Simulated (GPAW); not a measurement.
# Ti2NS2 MXene monolayer: work function by functional and basis

Aim: the work function of both faces of Ti2NS2 MXene monolayer, and its spread over functionals and bases.

Program: GPAW 26.7.0. Level of theory: GPAW, PAW setups; layer in a repeated cell with vacuum, relaxation of atoms and in-plane cell, in the first sound run; inputs show where later runs differ. Results are calculated unless marked as measured.

This is a report of a sequence of runs, with most program output left out.

**1. Starting point**

The cell holds 5 atoms: 2 S, 2 Ti and 1 N. Its edges and angles: a = 3.029 Å, b = 3.029 Å, c = 21.936 Å, α = 90.0°, β = 90.0°, γ = 120.0°. Vacuum lies along c.

**2. Relaxing the atoms**

Forces are removed first; all later runs use this geometry.

Contents of run.py:

```python
import json
import numpy as np
from ase import Atoms
from ase.filters import FrechetCellFilter
from ase.optimize import BFGS
from gpaw import GPAW, PW

slab = Atoms(
    ['S', 'Ti', 'N', 'Ti', 'S'],
    positions=[
        [-0.00000, 1.74864, 8.00000],
        [1.51437, 0.87432, 9.77267],
        [0.00000, 0.00000, 10.96773],
        [-0.00000, 1.74864, 12.16279],
        [1.51437, 0.87432, 13.93545]],
    cell=[[3.02874, 0.0, 0.0], [-1.51437, 2.62297, 0.0], [0.0, 0.0, 21.9355]],
    pbc=[True, True, True])

slab.calc = GPAW(mode=PW(600), xc='PBE', kpts={'size': (12, 12, 1), 'gamma': True},
                 occupations={'name': 'fermi-dirac', 'width': 0.05}, nbands='160%',
                 convergence={'density': 1e-05}, maxiter=200,
                 symmetry={'tolerance': 1e-3}, txt='slab.txt')
result = {}
# The in-plane cell is free; stress needs a cell that repeats along all three vectors
path = []
opt = BFGS(FrechetCellFilter(slab, mask=[1, 1, 0, 0, 0, 1]), maxstep=0.2)
opt.attach(lambda: path.append((slab.get_potential_energy(), slab.positions.tolist(), slab.get_forces().tolist())))
result['relaxed'] = bool(opt.run(fmax=0.02, steps=45))
result['path'] = path
result['cell'] = slab.cell.tolist()
print('in-plane lattice', slab.cell.cellpar().round(4)[[0, 1, 5]])
energy = slab.get_potential_energy()
fermi = slab.calc.get_fermi_level()
v = slab.calc.get_electrostatic_potential().mean((0, 1)) - fermi
n = slab.calc.get_pseudo_density().mean((0, 1))
L = slab.cell[2, 2]
z = np.arange(len(v)) * L / len(v)
low, high = slab.positions[:, 2].min(), slab.positions[:, 2].max()
below, above = np.interp([low - 5.8, high + 5.8], z, v)
slopes = [np.interp(x, z, np.gradient(v, z)) for x in (low - 5.8, high + 5.8)]
eps = np.array([[slab.calc.get_eigenvalues(k, s) for k in range(len(slab.calc.get_ibz_k_points()))]
                for s in range(slab.calc.get_number_of_spins())]) - fermi
top, bottom = eps[eps < 0].max(), eps[eps > 0].min()
dipole = slab.get_dipole_moment()[2]
print(f'energy {energy:.4f} eV, Fermi level {fermi:.4f} eV, dipole {dipole:.5f} e A')
print(f'potential 5.8 A off the faces, from the Fermi level: lower {below:.4f} eV, upper {above:.4f} eV')
print(f'slope of the potential there: lower {slopes[0]:.5f}, upper {slopes[1]:.5f} eV/A')
print(f'nearest levels on the mesh: {top:.4f} and {bottom:.4f} eV')
print('magnetic moment', round(slab.get_magnetic_moment(), 3))
result.update(energy=energy, fermi=fermi, dipole=dipole, below=below, above=above, slopes=slopes, edges=[top, bottom],
              z=z.tolist(), v=v.tolist(), n=n.tolist(), positions=slab.positions.tolist(),
              forces=slab.get_forces(apply_constraint=False).tolist(), moments=slab.get_magnetic_moments().tolist())
json.dump(result, open('result.json', 'w'))
```

Started as:

```sh
$ OMP_NUM_THREADS=1 OPENBLAS_NUM_THREADS=1 python run.py
```

Run time: 4.7 min. Hardware: 1 thread of AMD EPYC 9B45 (Zen 5), shared host; peak memory 0.41 GiB.

Numbers from this step:

| Property | Result |
| --- | --- |
| dipole along the normal | -6.77e-4 e·Å |
| levels nearest the Fermi level on the mesh | -0.01646, 0.03399 eV from the Fermi level |

The electrostatic potential energy of an electron (without an applied field's), less the Fermi level, planar mean oscillates, so the rows of the table below give means over windows of 1.58 Å about each position, cut where the curve ends. Its maxima inside the range that stand out by 2 % of the span (Å: eV): 8.9: -4.82, 10.5: -6.91, 11.4: -6.91, 13.0: -4.81. Its minima: 8.2: -18.8, 9.8: -17.2, 11.0: -12.9, 12.1: -17.2, 13.7: -18.8.

Electrostatic potential energy of an electron (without an applied field's), less the Fermi level, planar mean against z; means over each step:

z (Å), electrostatic potential energy of an electron (without an applied field's), less the Fermi level, planar mean (eV) and a bar from the least value:
```
     0.79        5.7 ##############################
     2.37        5.7 ##############################
     3.95        5.7 ##############################
     5.53        5.7 ##############################
     7.11        2.4 ########################
     8.69      -10.8 ##
    10.27      -12.0 
    11.85      -11.8 
    13.43      -10.3 ###
    15.01        3.8 ###########################
    16.59        5.7 ##############################
    18.17        5.7 ##############################
    19.75        5.7 ##############################
    21.33        5.7 ##############################
```

The pseudo valence density, planar mean oscillates, so the rows of the table below give means over windows of 1 Å about each position, cut where the curve ends. Its maxima inside the range that stand out by 2 % of the span (Å: e/Å³): 8.6: 0.495, 9.8: 1.41, 10.9: 0.683, 12.1: 1.41, 13.3: 0.495. Its minima: 8.9: 0.438, 10.5: 0.583, 11.4: 0.583, 13.0: 0.438.

Pseudo valence density, planar mean against z; means over each step:

```csv
z (Å),"pseudo valence density, planar mean (e/Å³)"
4,6.5e-6
5,1.5e-4
6,0.00348
7,0.0826
8,0.389
9,0.558
10,1.03
11,0.641
12,1.06
13,0.529
14,0.372
15,0.0692
16,0.00291
17,1.2e-4
```

The relaxation lowered the energy of the cell by 0.656 eV (energies extrapolated to zero smearing; the optimiser's log prints free energies). The largest force left on a free atom is 0.014 eV/Å.

**3. The slab's potential**

The work function is the vacuum plateau of the electrostatic potential less the Fermi level; a dipole layer lets the two faces have plateaus of their own.

This step: GPAW, PAW setups; slab in vacuum (GPAW 26.7.0).

The cell differs from the one that the last finished run ended in (c 21.936 → 21.464 Å).

Changes to run.py since step 2:

```diff
@@ -3,4 +3,2 @@
 from ase import Atoms
-from ase.filters import FrechetCellFilter
-from ase.optimize import BFGS
 from gpaw import GPAW, PW
@@ -10,23 +8,16 @@
     positions=[
-        [-0.00000, 1.74864, 8.00000],
-        [1.51437, 0.87432, 9.77267],
-        [0.00000, 0.00000, 10.96773],
-        [-0.00000, 1.74864, 12.16279],
-        [1.51437, 0.87432, 13.93545]],
-    cell=[[3.02874, 0.0, 0.0], [-1.51437, 2.62297, 0.0], [0.0, 0.0, 21.9355]],
-    pbc=[True, True, True])
+        [0.00000, 1.82497, 8.00000],
+        [1.58047, 0.91248, 9.55188],
+        [-0.00000, 0.00000, 10.73193],
+        [0.00000, 1.82497, 11.91198],
+        [1.58047, 0.91248, 13.46385]],
+    cell=[[3.16094, -0.0, 0.0], [-1.58047, 2.73746, 0.0], [0.0, 0.0, 21.4638]],
+    pbc=[True, True, False])
 
-slab.calc = GPAW(mode=PW(600), xc='PBE', kpts={'size': (12, 12, 1), 'gamma': True},
+slab.calc = GPAW(mode=PW(500), xc='PBE', kpts={'size': (12, 12, 1), 'gamma': True},
                  occupations={'name': 'fermi-dirac', 'width': 0.05}, nbands='160%',
                  convergence={'density': 1e-05}, maxiter=200,
+                 poissonsolver={'dipolelayer': 'xy'},
                  symmetry={'tolerance': 1e-3}, txt='slab.txt')
 result = {}
-# The in-plane cell is free; stress needs a cell that repeats along all three vectors
-path = []
-opt = BFGS(FrechetCellFilter(slab, mask=[1, 1, 0, 0, 0, 1]), maxstep=0.2)
-opt.attach(lambda: path.append((slab.get_potential_energy(), slab.positions.tolist(), slab.get_forces().tolist())))
-result['relaxed'] = bool(opt.run(fmax=0.02, steps=45))
-result['path'] = path
-result['cell'] = slab.cell.tolist()
-print('in-plane lattice', slab.cell.cellpar().round(4)[[0, 1, 5]])
 energy = slab.get_potential_energy()
```

Elapsed: 35 s, on 1 thread; peak memory 0.26 GiB.

Numbers from this step:

* dipole along the normal: 8.49e-4 e·Å
* levels nearest the Fermi level on the mesh: -0.01559, 0.03456 eV from the Fermi level
* upper work function: 5.733 eV
* lower work function: 5.751 eV

The electrostatic potential energy of an electron (without an applied field's), less the Fermi level, planar mean oscillates, so the rows of the table below give means over windows of 1.53 Å about each position, cut where the curve ends. Its maxima inside the range that stand out by 2 % of the span (Å: eV): 8.7: -4.80, 10.3: -6.94, 11.2: -6.95, 12.7: -4.81. Its minima: 8.0: -18.6, 9.6: -17.2, 10.7: -13.0, 11.9: -17.2, 13.4: -18.6.

Electrostatic potential energy of an electron (without an applied field's), less the Fermi level, planar mean against z; means over each step:

```csv
z (Å),"electrostatic potential energy of an electron (without an applied field's), less the Fermi level, planar mean (eV)"
0.77,5.75
2.29,5.75
3.82,5.75
5.35,5.72
6.88,2.45
8.41,-10.7
9.95,-12.0
11.47,-12.0
13.00,-10.8
14.53,1.98
16.06,5.70
17.59,5.73
19.12,5.73
20.65,5.73
```

The pseudo valence density, planar mean oscillates, so the rows of the table below give means over windows of 1 Å about each position, cut where the curve ends. Its maxima inside the range that stand out by 2 % of the span (Å: e/Å³): 8.4: 0.488, 9.6: 1.41, 10.7: 0.684, 11.9: 1.41, 13.0: 0.488. Its minima: 8.8: 0.448, 10.3: 0.598, 11.1: 0.598, 12.6: 0.448.

The pseudo valence density, planar mean by z; means over each step:

```csv
z (Å),"pseudo valence density, planar mean (e/Å³)"
4,1.4e-5
5,3.1e-4
6,0.00757
7,0.149
8,0.431
9,0.732
10,0.894
11,0.657
12,1.06
13,0.465
14,0.307
15,0.0346
16,0.00135
17,5.6e-5
```

The potential is flat to 2.1e-4 eV/Å where it is read, so the vacuum is wide enough.

**4. OptPBE vdW: xc = "optPBE-vdW"**

The same geometry under optPBE-vdW, to see how far the functional moves the levels against the vacuum (the van der Waals functionals take revPBE setups).

Changes to run.py since step 3:

```diff
@@ -16,3 +16,3 @@
 
-slab.calc = GPAW(mode=PW(500), xc='PBE', kpts={'size': (12, 12, 1), 'gamma': True},
+slab.calc = GPAW(mode=PW(500), xc='optPBE-vdW', kpts={'size': (12, 12, 1), 'gamma': True},
                  occupations={'name': 'fermi-dirac', 'width': 0.05}, nbands='160%',
```

The job ended after 45 s (1 thread; peak memory 0.44 GiB).

This step gave:

```
dipole along the normal                    : 8.48e-4 e·Å
levels nearest the Fermi level on the mesh : -0.01213, 0.03617 eV from the Fermi level
upper work function                        : 5.956 eV
lower work function                        : 5.974 eV
```

The electrostatic potential energy of an electron (without an applied field's), less the Fermi level, planar mean oscillates, so the rows of the table below give means over windows of 1.53 Å about each position, cut where the curve ends. Its maxima inside the range that stand out by 2 % of the span (Å: eV): 8.7: -4.78, 10.3: -6.89, 11.2: -6.89, 12.7: -4.79. Its minima: 8.0: -18.5, 9.6: -17.2, 10.7: -12.9, 11.9: -17.2, 13.4: -18.6.

Electrostatic potential energy of an electron (without an applied field's), less the Fermi level, planar mean against z; means over each step:

```csv
z (Å),"electrostatic potential energy of an electron (without an applied field's), less the Fermi level, planar mean (eV)"
0.77,5.97
2.29,5.97
3.82,5.97
5.35,5.94
6.88,2.58
8.41,-10.7
9.95,-11.9
11.47,-12.0
13.00,-10.7
14.53,2.11
16.06,5.92
17.59,5.96
19.12,5.96
20.65,5.96
```

The pseudo valence density, planar mean oscillates, so the rows of the table below give means over windows of 1 Å about each position, cut where the curve ends. Its maxima inside the range that stand out by 2 % of the span (Å: e/Å³): 8.4: 0.489, 9.6: 1.41, 10.7: 0.685, 11.9: 1.41, 13.0: 0.489. Its minima: 8.8: 0.446, 10.3: 0.598, 11.1: 0.598, 12.6: 0.446.

Pseudo valence density, planar mean against z; means over each step:

```csv
z (Å),"pseudo valence density, planar mean (e/Å³)"
4,1.9e-5
5,3.8e-4
6,0.00794
7,0.149
8,0.431
9,0.732
10,0.894
11,0.657
12,1.06
13,0.464
14,0.307
15,0.0350
16,0.00153
17,7.5e-5
```

Force by atom:

```csv
atom,x (eV/Å),y (eV/Å),z (eV/Å),size
S1,0.000,0.000,-0.164,0.164
Ti2,0.000,0.000,0.003,0.003
N3,0.000,0.000,0.000,0.000
Ti4,0.000,0.000,-0.003,0.003
S5,0.000,0.000,0.164,0.164
```

The upper face's work function is 5.956 eV, against 5.733 eV in the first plane-wave PBE run at this geometry.

**5. Self-consistent run: xc = "vdW-DF2"**

The same geometry under vdW-DF2, to see how far the functional moves the levels against the vacuum (the van der Waals functionals take revPBE setups).

Changes to run.py since step 4:

```diff
@@ -16,3 +16,3 @@
 
-slab.calc = GPAW(mode=PW(500), xc='optPBE-vdW', kpts={'size': (12, 12, 1), 'gamma': True},
+slab.calc = GPAW(mode=PW(500), xc='vdW-DF2', kpts={'size': (12, 12, 1), 'gamma': True},
                  occupations={'name': 'fermi-dirac', 'width': 0.05}, nbands='160%',
```

It took 45 s on 1 thread; peak memory 0.44 GiB.

This step gave:

| Quantity | Value |
| --- | --- |
| dipole along the normal | 8.47e-4 e·Å |
| levels nearest the Fermi level on the mesh | -0.008074, 0.03538 eV from the Fermi level |
| upper work function | 6.116 eV |
| lower work function | 6.134 eV |

The electrostatic potential energy of an electron (without an applied field's), less the Fermi level, planar mean oscillates, so the rows of the table below give means over windows of 1.53 Å about each position, cut where the curve ends. Its maxima inside the range that stand out by 2 % of the span (Å: eV): 8.7: -4.86, 10.3: -6.97, 11.2: -6.97, 12.7: -4.87. Its minima: 8.0: -18.5, 9.6: -17.3, 10.7: -12.9, 11.9: -17.3, 13.4: -18.5.

Electrostatic potential energy of an electron (without an applied field's), less the Fermi level, planar mean against z; means over each step:

```csv
z (Å),"electrostatic potential energy of an electron (without an applied field's), less the Fermi level, planar mean (eV)"
0.77,6.13
2.29,6.13
3.82,6.13
5.35,6.10
6.88,2.69
8.41,-10.7
9.95,-12.0
11.47,-12.1
13.00,-10.8
14.53,2.21
16.06,6.08
17.59,6.12
19.12,6.12
20.65,6.12
```

The upper face's work function is 6.116 eV, against 5.733 eV in the first plane-wave PBE run at this geometry.

**6. Self-consistent run: xc = "revPBE"**

The same geometry under revPBE, to see how far the functional moves the levels against the vacuum.

Changes to run.py since step 5:

```diff
@@ -16,3 +16,3 @@
 
-slab.calc = GPAW(mode=PW(500), xc='vdW-DF2', kpts={'size': (12, 12, 1), 'gamma': True},
+slab.calc = GPAW(mode=PW(500), xc='revPBE', kpts={'size': (12, 12, 1), 'gamma': True},
                  occupations={'name': 'fermi-dirac', 'width': 0.05}, nbands='160%',
```

Wall time 35 s (1 thread); peak memory 0.26 GiB.

Numbers from this step:

| Item | Value |
| --- | --- |
| dipole along the normal | 8.49e-4 e·Å |
| levels nearest the Fermi level on the mesh | -0.01633, 0.03390 eV from the Fermi level |
| upper work function | 5.635 eV |
| lower work function | 5.652 eV |

The electrostatic potential energy of an electron (without an applied field's), less the Fermi level, planar mean oscillates, so the rows of the table below give means over windows of 1.53 Å about each position, cut where the curve ends. Its maxima inside the range that stand out by 2 % of the span (Å: eV): 8.7: -4.88, 10.3: -7.04, 11.2: -7.05, 12.7: -4.89. Its minima: 8.0: -18.7, 9.6: -17.3, 10.7: -13.1, 11.9: -17.3, 13.4: -18.7.

Table of electrostatic potential energy of an electron (without an applied field's), less the Fermi level, planar mean by z; means over each step:

z (Å), electrostatic potential energy of an electron (without an applied field's), less the Fermi level, planar mean (eV) and a bar from the least value:
```
     0.77        5.7 ##############################
     2.29        5.7 ##############################
     3.82        5.7 ##############################
     5.35        5.6 ##############################
     6.88        2.4 ########################
     8.41      -10.8 ##
     9.95      -12.1 
    11.47      -12.1 
    13.00      -10.8 ##
    14.53        1.9 ########################
    16.06        5.6 ##############################
    17.59        5.6 ##############################
    19.12        5.6 ##############################
    20.65        5.6 ##############################
```

The upper face's work function is 5.635 eV, against 5.733 eV in the first plane-wave PBE run at this geometry.

**7. Self-consistent run: xc = "LDA"**

The same geometry under LDA, to see how far the functional moves the levels against the vacuum.

Changes to run.py since step 6:

```diff
@@ -16,3 +16,3 @@
 
-slab.calc = GPAW(mode=PW(500), xc='revPBE', kpts={'size': (12, 12, 1), 'gamma': True},
+slab.calc = GPAW(mode=PW(500), xc='LDA', kpts={'size': (12, 12, 1), 'gamma': True},
                  occupations={'name': 'fermi-dirac', 'width': 0.05}, nbands='160%',
```

The job ended after 32 s (1 thread; peak memory 0.26 GiB).

This step gave:

```
dipole along the normal                    : 8.50e-4 e·Å
levels nearest the Fermi level on the mesh : -0.01236, 0.03754 eV from the Fermi level
upper work function                        : 5.989 eV
lower work function                        : 6.007 eV
```

The electrostatic potential energy of an electron (without an applied field's), less the Fermi level, planar mean oscillates, so the rows of the table below give means over windows of 1.53 Å about each position, cut where the curve ends. Its maxima inside the range that stand out by 2 % of the span (Å: eV): 8.7: -4.50, 10.3: -6.56, 11.2: -6.57, 12.7: -4.51. Its minima: 8.0: -18.3, 9.6: -16.8, 10.7: -12.6, 11.9: -16.8, 13.4: -18.4.

The electrostatic potential energy of an electron (without an applied field's), less the Fermi level, planar mean by z; means over each step:

```csv
z (Å),"electrostatic potential energy of an electron (without an applied field's), less the Fermi level, planar mean (eV)"
0.77,6.01
2.29,6.01
3.82,6.01
5.35,5.98
6.88,2.67
8.41,-10.4
9.95,-11.6
11.47,-11.6
13.00,-10.5
14.53,2.20
16.06,5.96
17.59,5.99
19.12,5.99
20.65,5.99
```

The upper face's work function is 5.989 eV, against 5.733 eV in the first plane-wave PBE run at this geometry.

**8. Self-consistent run: xc = "RPBE"**

The same geometry under RPBE, to see how far the functional moves the levels against the vacuum.

Changes to run.py since step 7:

```diff
@@ -16,3 +16,3 @@
 
-slab.calc = GPAW(mode=PW(500), xc='LDA', kpts={'size': (12, 12, 1), 'gamma': True},
+slab.calc = GPAW(mode=PW(500), xc='RPBE', kpts={'size': (12, 12, 1), 'gamma': True},
                  occupations={'name': 'fermi-dirac', 'width': 0.05}, nbands='160%',
```

Elapsed: 35 s, on 1 thread; peak memory 0.26 GiB.

This step gave:

* dipole along the normal: 8.49e-4 e·Å
* levels nearest the Fermi level on the mesh: -0.01626, 0.03388 eV from the Fermi level
* upper work function: 5.634 eV
* lower work function: 5.652 eV

The electrostatic potential energy of an electron (without an applied field's), less the Fermi level, planar mean oscillates, so the rows of the table below give means over windows of 1.53 Å about each position, cut where the curve ends. Its maxima inside the range that stand out by 2 % of the span (Å: eV): 8.7: -4.91, 10.3: -7.08, 11.2: -7.08, 12.7: -4.92. Its minima: 8.0: -18.7, 9.6: -17.4, 10.7: -13.1, 11.9: -17.4, 13.4: -18.7.

Table of electrostatic potential energy of an electron (without an applied field's), less the Fermi level, planar mean by z; means over each step:

z (Å), electrostatic potential energy of an electron (without an applied field's), less the Fermi level, planar mean (eV) and a bar from the least value:
```
     0.77        5.7 ##############################
     2.29        5.7 ##############################
     3.82        5.7 ##############################
     5.35        5.6 ##############################
     6.88        2.4 ########################
     8.41      -10.8 ##
     9.95      -12.1 
    11.47      -12.2 
    13.00      -10.9 ##
    14.53        1.9 ########################
    16.06        5.6 ##############################
    17.59        5.6 ##############################
    19.12        5.6 ##############################
    20.65        5.6 ##############################
```

The upper face's work function is 5.634 eV, against 5.733 eV in the first plane-wave PBE run at this geometry.

(Continued in part 2 of 2.)

[Logs are printed without paths, hosts, clocks, repeated set-up lines and the standing remarks that a program may print on its own settings, such as how far it seeks lower states.]

[Hosts, paths, dates, database ids (printed as entryN), source tags and the programs' standing remarks are cut or masked in the printed files.]
